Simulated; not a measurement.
# CoFe/ZnS/CoFe: conductance against the thickness of the layer, part 2 of 9

Wanted: T(E), the conductance and its decay constant for CoFe/ZnS/CoFe. Both electrodes are CoFe B2(001) sqrt2 x sqrt2; the barrier is ZnS zinc blende(001) (Zn and S faces). In the first transport cell, after relaxation, the nearest pair of electrode and barrier is Co–Zn at 2.52 Å, at a slant, at the lower face and Co–S at 2.34 Å, at a slant, at the upper one. All share a net of side 4.016 Å, which strains the lower electrode by +0.0 % and the barrier by +4.2 %, against typed lattice constants near PBE's. The first steps treat the bulk electrodes alone.

PBE DFT, plane waves, PAW files (the session's first sound run).

So far. Step 3 (Relaxation): The largest force component on a free atom ends at 0.019 eV/Å. The work functions of the outer faces are 3.96 and 3.93 eV.

The structure was built from a prototype and need not be the compound's stable phase.

## 4. T(E) of the junction

This step: PBE DFT, plane waves, PAW files; ballistic transmission by layer matching between semi-infinite leads.

System of this step: CoFe/ZnS/CoFe. The cell holds 58 atoms: 28 Co, 24 Fe, 3 Zn and 3 S. Cell: a = 4.016 Å, b = 4.016 Å, c = 57.430 Å, α = 90.0°, β = 90.0°, γ = 90.0°. Regions: left electrode, 26 atoms (14 Co and 12 Fe); barrier, 6 atoms (3 Zn and 3 S); right electrode, 26 atoms (14 Co and 12 Fe). Vacuum lies along c.

The relaxed core is set between ideal electrode layers (this cell holds 6 atomic planes between the electrodes; where that differs from the relaxed slab, whole periods were copied in or cut out without a new relaxation), which the solver continues as semi-infinite leads. A wide energy window on a coarse mesh (8×8) shows where the Fermi level lies against the barrier's bands; the projected density of states shows how far the metals' states reach in.

Input file input.yaml:

```yaml
crystal:
  lattice:
    - [4.016, 0.0, 0.0]
    - [0.0, 4.016, 0.0]
    - [0.0, 0.0, 57.4301814162]
  atoms:
    - { symbol: Co, position: [0.0, 0.0, 0.1218871302], spin: 1.7 }
    - { symbol: Co, position: [0.5, 0.5, 0.1218871302], spin: 1.7 }
    - { symbol: Fe, position: [0.5, 0.0, 0.1466947942], spin: 2.4 }
    - { symbol: Fe, position: [0.0, 0.5, 0.1466947942], spin: 2.4 }
    - { symbol: Co, position: [0.0, 0.0, 0.1715024581], spin: 1.7 }
    - { symbol: Co, position: [0.5, 0.5, 0.1715024581], spin: 1.7 }
    - { symbol: Fe, position: [0.5, 0.0, 0.196310122], spin: 2.4 }
    - { symbol: Fe, position: [0.0, 0.5, 0.196310122], spin: 2.4 }
    - { symbol: Co, position: [0.0, 0.0, 0.221117786], spin: 1.7 }
    - { symbol: Co, position: [0.5, 0.5, 0.221117786], spin: 1.7 }
    - { symbol: Fe, position: [0.5, 0.0, 0.2459254499], spin: 2.4 }
    - { symbol: Fe, position: [0.0, 0.5, 0.2459254499], spin: 2.4 }
    - { symbol: Co, position: [0.0, 0.0, 0.2707331139], spin: 1.7 }
    - { symbol: Co, position: [0.5, 0.5, 0.2707331139], spin: 1.7 }
    - { symbol: Fe, position: [0.5, 0.0, 0.2955407778], spin: 2.4 }
    - { symbol: Fe, position: [0.0, 0.5, 0.2955407778], spin: 2.4 }
    - { symbol: Co, position: [0.0, 0.0, 0.3203484418], spin: 1.7 }
    - { symbol: Co, position: [0.5, 0.5, 0.3203484418], spin: 1.7 }
    - { symbol: Fe, position: [0.5, 0.0, 0.3451561057], spin: 2.4 }
    - { symbol: Fe, position: [0.0, 0.5, 0.3451561057], spin: 2.4 }
    - { symbol: Co, position: [0.0, 0.0, 0.3699637697], spin: 1.7 }
    - { symbol: Co, position: [0.5, 0.5, 0.3699637697], spin: 1.7 }
    - { symbol: Fe, position: [0.5, 0.0, 0.3947714336], spin: 2.4 }
    - { symbol: Fe, position: [0.0, 0.5, 0.3947714336], spin: 2.4 }
    - { symbol: Co, position: [0.0, 0.0, 0.4176751658], spin: 1.7 }
    - { symbol: Co, position: [0.5, 0.5, 0.4161951925], spin: 1.7 }
    - { symbol: Zn, position: [0.5, 0.0, 0.4442907021] }
    - { symbol: S, position: [0.0, 0.0, 0.4682906401] }
    - { symbol: Zn, position: [0.0, 0.5, 0.4903044116] }
    - { symbol: S, position: [0.5, 0.5, 0.5132691376] }
    - { symbol: Zn, position: [0.5, 0.0, 0.5349353652] }
    - { symbol: S, position: [0.0, 0.0, 0.5599476281] }
    - { symbol: Co, position: [0.5, 0.0, 0.5809696274], spin: 1.7 }
    - { symbol: Co, position: [0.0, 0.5, 0.5815089181], spin: 1.7 }
    - { symbol: Fe, position: [0.0, 0.0, 0.6052285664], spin: 2.4 }
    - { symbol: Fe, position: [0.5, 0.5, 0.6052285664], spin: 2.4 }
    - { symbol: Co, position: [0.5, 0.0, 0.6300362303], spin: 1.7 }
    - { symbol: Co, position: [0.0, 0.5, 0.6300362303], spin: 1.7 }
    - { symbol: Fe, position: [0.0, 0.0, 0.6548438943], spin: 2.4 }
    - { symbol: Fe, position: [0.5, 0.5, 0.6548438943], spin: 2.4 }
    - { symbol: Co, position: [0.5, 0.0, 0.6796515582], spin: 1.7 }
    - { symbol: Co, position: [0.0, 0.5, 0.6796515582], spin: 1.7 }
    - { symbol: Fe, position: [0.0, 0.0, 0.7044592222], spin: 2.4 }
    - { symbol: Fe, position: [0.5, 0.5, 0.7044592222], spin: 2.4 }
    - { symbol: Co, position: [0.5, 0.0, 0.7292668861], spin: 1.7 }
    - { symbol: Co, position: [0.0, 0.5, 0.7292668861], spin: 1.7 }
    - { symbol: Fe, position: [0.0, 0.0, 0.7540745501], spin: 2.4 }
    - { symbol: Fe, position: [0.5, 0.5, 0.7540745501], spin: 2.4 }
    - { symbol: Co, position: [0.5, 0.0, 0.778882214], spin: 1.7 }
    - { symbol: Co, position: [0.0, 0.5, 0.778882214], spin: 1.7 }
    - { symbol: Fe, position: [0.0, 0.0, 0.803689878], spin: 2.4 }
    - { symbol: Fe, position: [0.5, 0.5, 0.803689878], spin: 2.4 }
    - { symbol: Co, position: [0.5, 0.0, 0.8284975419], spin: 1.7 }
    - { symbol: Co, position: [0.0, 0.5, 0.8284975419], spin: 1.7 }
    - { symbol: Fe, position: [0.0, 0.0, 0.8533052058], spin: 2.4 }
    - { symbol: Fe, position: [0.5, 0.5, 0.8533052058], spin: 2.4 }
    - { symbol: Co, position: [0.5, 0.0, 0.8781128698], spin: 1.7 }
    - { symbol: Co, position: [0.0, 0.5, 0.8781128698], spin: 1.7 }
magnetization:
  spin_polarized: true
kpoints:
  mp_grid: { grid: [8, 8, 1] }
scf:
  occupations: { method: fermi_dirac, width: 0.1 }
  max_iter: 150
hamiltonian:
  xc: pbe
output:
  transmission:
    kmesh: [8, 8]
    e_range: [-4, 2]
    de: 0.1
    leads: [[10, 14], [44, 48]]
  dos: { projected: true, e_range: [-6, 5], de: 0.05 }
  write_potential: true
  write_density: true
  volumetric_format: npy
  elf: true
```

Launch:

```
> dft run input.yaml --threads 8 --pin off --max-ram 40960MiB --backend cuda --events-out ev --progress --plain --runs-dir out
```

Numbers of over 12 decimals in the logs are rounded to 6 here.

Output:

```text
[...]
Crystal: 58 atoms, lattice volume = 926.249 Å³
Basis set: ecut = 420 eV, 18111 PW (Γ)
Bands: 612, of which v1, the nominal top of the filled ones, is band 457 counted from 1 (456 counted from 0)
Symmetry: 4 space group operations
[...]
k-points: 25 of 64
[...]
Starting moments: Σ|m| = 105.2 μB on 52 of 58 sites
[...]
SCF iter   1: F=—  HF=-263714.735370 eV  |F-HF|=—  |Δ(HF+E_count)|=         —  Δρ=9.33e-2 (↑2.76e-2 ↓9.33e-2)  dr2=2.18e2  dr2_m=2.66e1  M=117.079 μB ∫|m|=118.933 μB  β_m=0.30  ethr=3.10e-3  ⟨swp⟩=6.8  Hψ=124754  notcnv=0  defer=1660
[...]
SCF iter   6: F=—  HF=-263727.249929 eV  |F-HF|=—  |Δ(HF+E_count)|=   7.07e-2  Δρ=1.96e-3 (↑1.96e-3 ↓1.65e-3)  dr2=1.69e-1  dr2_m=1.57e-2  M=114.281 μB ∫|m|=121.192 μB  β_m=0.71  ethr=5.72e-5  ⟨swp⟩=2.1  Hψ=45527  notcnv=0  defer=3670
[...]
SCF iter  14: F=—  HF=-263727.319139 eV  |F-HF|=—  |Δ(HF+E_count)|=   9.01e-8  Δρ=4.16e-6 (↑4.16e-6 ↓3.50e-6)  dr2=4.69e-7  dr2_m=2.62e-8  M=114.074 μB ∫|m|=121.236 μB  β_m=0.53  ethr=8.61e-11  ⟨swp⟩=3.0  Hψ=63609  notcnv=0  defer=3670
[...]
SCF 1 converged in 16 iterations: F = -263727.319139 eV  dr2 = 2.59e-8
[...]
SCF converged after 16 iterations
[...]
--- Transmission ---
  basis      : 145 plane waves across, 50 finite elements along
  points     : 25, standing for a mesh of 8 x 8
  on the GPU : 25 up, 25 down of these points
  energies   : 61 from -4.000000 to 2.000000 eV about the Fermi level, 0.100000 eV apart; the leads are filled to 0.000000 eV, and channels, transmission and decay are at 0.000000 eV
  crystal 0  : Fe2Co2, at the sites [10, 14], period 2.8494 Å, over 17.10 Å; its Hamiltonian steps by up to 26.9 meV: too much for a lead, lay more layers or, if its atoms are ordered, name the step of that order
    offset         : up to 0.0000 Å between an atom of the period and one for which it stands
    channels       : 2.046875e0 up, 1.515625e0 down
    conductance    : none, the energies end too early or step too widely for 300 K: set another output.transmission.e_range or a lower de, or, where they end at an eighth of basis.ecutwfc, a higher one
    slowest decay  : 0.0691 /Å at (0.5000, 0.1250)
  crystal 1  : Co2Fe2, at the sites [44, 48], period 2.8494 Å, over 17.10 Å; its Hamiltonian steps by up to 26.1 meV: too much for a lead, lay more layers or, if its atoms are ordered, name the step of that order
[...]
channels       : 2.046875e0 up, 1.515625e0 down
[...]
slowest decay  : 0.0707 /Å at (0.5000, 0.1250)
  junction   : crystal 0 to crystal 1, 16.26 to 41.17 Å
    transmission   : 6.285773e-2 up, 1.183430e-3 down
[...]
```

Wall time 1.8 min (1 × NVIDIA GB200 with 8 threads of Arm Neoverse V2, shared host); peak memory 13 GiB.

In the SCF lines HF is the Harris–Foulkes energy and dr2 the Hartree energy of the density residual, in eV; the loop may stop once dr2 is under the threshold and the program's other checks hold. Hψ counts applications of the Hamiltonian.

This step gave:

- free energy: -263727.3191 eV
- Fermi energy: 11.82 eV
- magnetization: 114.1 μB
- absolute magnetization: 121.3 μB
- level to which the leads are filled: 0 eV from the Fermi level
- transmission at the Fermi level, spin up: 0.06286
- transmission at the Fermi level, spin down: 0.001183
- potential step in the lower lead: 26.9 meV
- potential step in the upper lead: 26.1 meV

Each spin. The transmission, zone mean by energy, zero at the Fermi level:

```csv
energy (eV),"transmission, up","transmission, down"
-4.00,0.212,0.453
-3.80,0.328,0.438
-3.70,0.265,0.408
-3.50,0.341,0.331
-3.40,0.338,0.296
-3.30,0.367,0.343
-3.20,0.344,0.266
-3.00,0.268,0.208
-2.90,0.254,0.199
-2.70,0.0931,0.0524
-2.50,0.0735,0.264
-2.40,0.0395,0.0342
-2.20,0.0494,0.0378
-2.10,0.0578,0.0426
-1.90,0.143,0.0393
-1.70,0.0929,0.0282
-1.60,0.0619,0.0159
-1.40,0.0870,0.0282
-1.20,0.0779,0.00798
-1.10,0.0704,0.00644
-0.90,0.0440,0.0151
-0.80,0.0256,0.0562
-0.60,0.0391,0.00155
-0.40,0.0558,5.5e-4
-0.30,0.0539,0.00112
-0.10,0.0599,0.00333
0.00,0.0629,0.00118
0.10,0.0670,0.00583
0.20,0.0714,0.00429
0.40,0.0877,0.0258
0.50,0.0968,0.0498
0.70,0.117,0.0278
0.90,0.142,0.0230
1.00,0.165,0.0360
1.20,0.178,0.0748
1.40,0.176,0.0988
1.50,0.189,0.0688
1.70,0.241,0.0990
1.80,0.281,0.0708
2.00,0.335,0.146
```

Each spin. Table of open channels, zone mean by energy, zero at the Fermi level:

```
energy (eV)  lower lead, up  upper lead, up  lower lead, down  upper lead, down
     -4.000            3.78            3.78              2.36              2.36
     -3.500            3.86            3.86              2.39              2.39
     -3.000            3.59            3.59              1.98              1.98
     -2.500            3.28            3.28              1.88              1.88
     -2.000            4.73            4.86              4.05              4.17
     -1.500            4.78            4.78              5.62              5.62
     -1.000            4.34            4.34              2.19              2.19
     -0.500            1.77            1.77             0.438             0.438
      0.000            2.05            2.05              1.52              1.52
      0.500            2.48            2.48              5.20              5.20
      1.000            2.61            2.61              3.98              3.98
      1.500            2.42            2.42              4.12              4.12
      2.000            2.48            2.48              1.62              1.62
```

Transmission over k1 and k2. At 0.0000 eV from the Fermi level, spin up.

Ten even steps from '_' (0.000) to '@' (0.735):
```
________________
________________
______..++..____
____::**@@**::__
______..++..____
________________
________________
________________
```
Columns: k1 (b1) from -0.5 to 0.375; rows upwards: k2 (b2) from -0.5 to 0.375.

Transmission over k1 and k2. At 0.0000 eV from the Fermi level, spin dn.

Ten even steps from '_' (0.00 × 1e-2) to '@' (1.61 × 1e-2):
```
________________
________________
______@@__@@____
________________
______@@__@@____
________________
________________
..______________
```
Columns: k1 (b1) from -0.5 to 0.375; rows upwards: k2 (b2) from -0.5 to 0.375.

Projected DOS an atom over height of the atomic layer and energy from the Fermi level. Layers: Co2 Fe2 Co2 Fe2 Co2 Fe2 Co2 Fe2 Co2 Fe2 Co2 Fe2 Co2 Zn S Zn S Zn S Co2 Fe2 Co2 Fe2 Co2 Fe2 Co2 Fe2 Co2 Fe2 Co2 Fe2 Co2; projections on atoms miss part of the total, and the computed bands can run out at the top of the range; a column is the mean of 2 neighbouring layers, the last of those left over.

Ten even steps from '0' (0.05 states/eV) to '9' (3.61 states/eV), each cell a mean:
```
0000000000000000
0000000000000000
0000000000000000
0000000000000000
0000000000000000
0000000000000000
1111121000111111
4333331001333333
5555552002555555
1233211001223321
3100011002000013
4211234004221124
5444443003444446
9999984004899999
5566543003566654
3222231221222234
3455541221455543
3444441221444442
2222220111222222
1222220112222221
0111110102111110
0000000101000000
```
Columns: height of the atomic layer (Å) from 7.71 to 49.7; rows upwards: energy from the Fermi level (eV) from -6 to 5.

At the Fermi level the transmission is 0.063 (up) and 0.0012 (down), as a zone mean for one spin on this coarse mesh. At the Fermi level the layers of this cell's barrier hold from 0.031 to 0.27 states an eV and atom. In the worse lead the potential repeats within 27 meV, which the program flags as too much for a lead, so G carries that doubt.

[end of part 2 of 9]

[Logs are printed without paths, hosts, clocks, repeated set-up lines and the standing remarks that a program may print on its own settings, such as how far it seeks lower states.]

[Hosts, paths, dates, database ids (printed as entryN), source tags and the programs' standing remarks are cut or masked in the printed files.]
